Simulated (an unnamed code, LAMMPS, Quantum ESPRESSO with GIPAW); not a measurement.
# Reading the 27Al spectrum of a model aluminoborate glass

The model is an aluminoborate glass of 35 atoms, Al4B6Ca2Na4O19, relaxed by DFT. Its 27Al parameters were calculated by GIPAW (PBE, shifts against aqueous Al3+), field gradients by PAW.

Simulated spectrum: 27Al fast MAS, 14.1 T (156.6 MHz), central transition to second order, lines broadened by 4 ppm; rigid lattice, with dipolar and J couplings and satellite transitions left out.

δ (ppm), intensity and a bar:
```
    111.0       0.00 
    106.0       0.00 
    101.0       0.00 
     96.0       0.01 
     91.0       0.06 ##
     86.0       0.27 ########
     81.1       0.57 #################
     79.4       0.65 ###################
     76.1       0.39 ############
     71.1       0.28 ########
     66.1       0.24 #######
     61.1       0.27 ########
     56.2       0.34 ##########
     51.2       0.95 #############################
     49.9       1.00 ##############################
     46.2       0.67 ####################
     41.2       0.25 #######
     36.2       0.13 ####
     31.2       0.11 ###
     26.3       0.09 ###
     21.3       0.08 ##
     16.3       0.08 ###
     11.3       0.10 ###
      6.3       0.11 ###
      1.4       0.06 ##
     -3.6       0.05 ##
     -8.6       0.04 #
    -13.6       0.02 #
    -18.6       0.01 
    -23.6       0.01 
    -28.5       0.01 
    -33.5       0.01 
    -38.5       0.01 
    -43.5       0.00 
    -48.5       0.00 
    -53.5       0.00 
    -58.4       0.00 
    -63.0       0.00
```

Well-separated maxima, weaker and overlapping ones left out (ppm: height): 79.4: 0.65, 49.9: 1.00.

```csv
line,δ_iso (ppm),span on the shift scale (ppm),|C_Q| (MHz),η_Q
1,89.7,38.5,5.43,0.96
2,82.0,64.7,9.22,0.54
3,71.4,37.4,13.46,0.35
4,54.3,100.3,4.35,0.52
```

Which structural unit stands behind each line?

In the model: Al[4]: lines 1, 2, 3; Al[5]: line 4. The classes stand apart in shift or in quadrupolar coupling.

```csv
atom,surroundings,further,mean bond (Å),bridge angle (°),δ_iso (ppm)
Al2,Al[4],"next 1 Al, 3 B",1.791,114,89.7
Al4,Al[4],"next 3 Al, 1 B (an anion bridges three) (a shared edge)",1.772,113,82.0
Al3,Al[4],"next 2 Al, 3 B (an anion bridges three)",1.813,115,71.4
Al1,Al[5],"next 2 Al, 3 B (an anion bridges three) (a shared edge)",1.876,101,54.3
```

Higher coordination shields Al: the mean shift drops by 27 ppm for each further neighbour, judged on single atoms in some classes. A cell this small, quenched at 20 K/ps, samples local units but gives no reliable shares of them. Strain and the lack of motion tend to raise the couplings of tetrahedral and modifier sites above measured ones. The cell's shape was held, which leaves principal stresses that differ by up to 5.6 GPa. In tests on four oxide crystals this set-up gave field gradients 4 to 9 % above those of a second PAW code at oxygen, and 6 % below at Al in corundum. The response used a single k-point, (¼, ¼, ¼). In tests on three oxide cells of about 25 atoms that left errors of 1 to 3.5 ppm on Si and Al, under 1 ppm on B, Li and H and 5 to 12 ppm on O (r.m.s., against a shifted 2×2×2 mesh); other nuclei were not tested. Spans missed by up to 10 ppm on Si and Al and by tens of ppm on O, so none are given for anions. The reference line of 27Al has a scatter of 4.1 ppm.

Wall times in the study that this comes from, which may hold more runs than are used here (PBE, Na4Ca2Al4B6O19, 35 atoms), on shared hosts:

| program | run | k-mesh | cutoff | hardware | wall time |
| --- | --- | --- | --- | --- | --- |
| unnamed code | SCF and fields at the nuclei | 2×2×2 | 420 eV | 2 threads of Intel Xeon at 2.30GHz | 17 s |

Each time is that of one step. Some steps read the files of earlier runs, which need not all be listed here.

[Logs are printed without paths, hosts, clocks, repeated set-up lines and the standing remarks that a program may print on its own settings, such as how far it seeks lower states.]

[Hosts, paths, dates, database ids (printed as entryN), source tags and the programs' standing remarks are cut or masked in the printed files.]

[Where a shifted k mesh is named, it is that of the shielding runs; field gradients and relaxations by the unnamed code can have run on the unshifted mesh.]

[This study's Quantum ESPRESSO runs used a patched development version (8.0dev).]
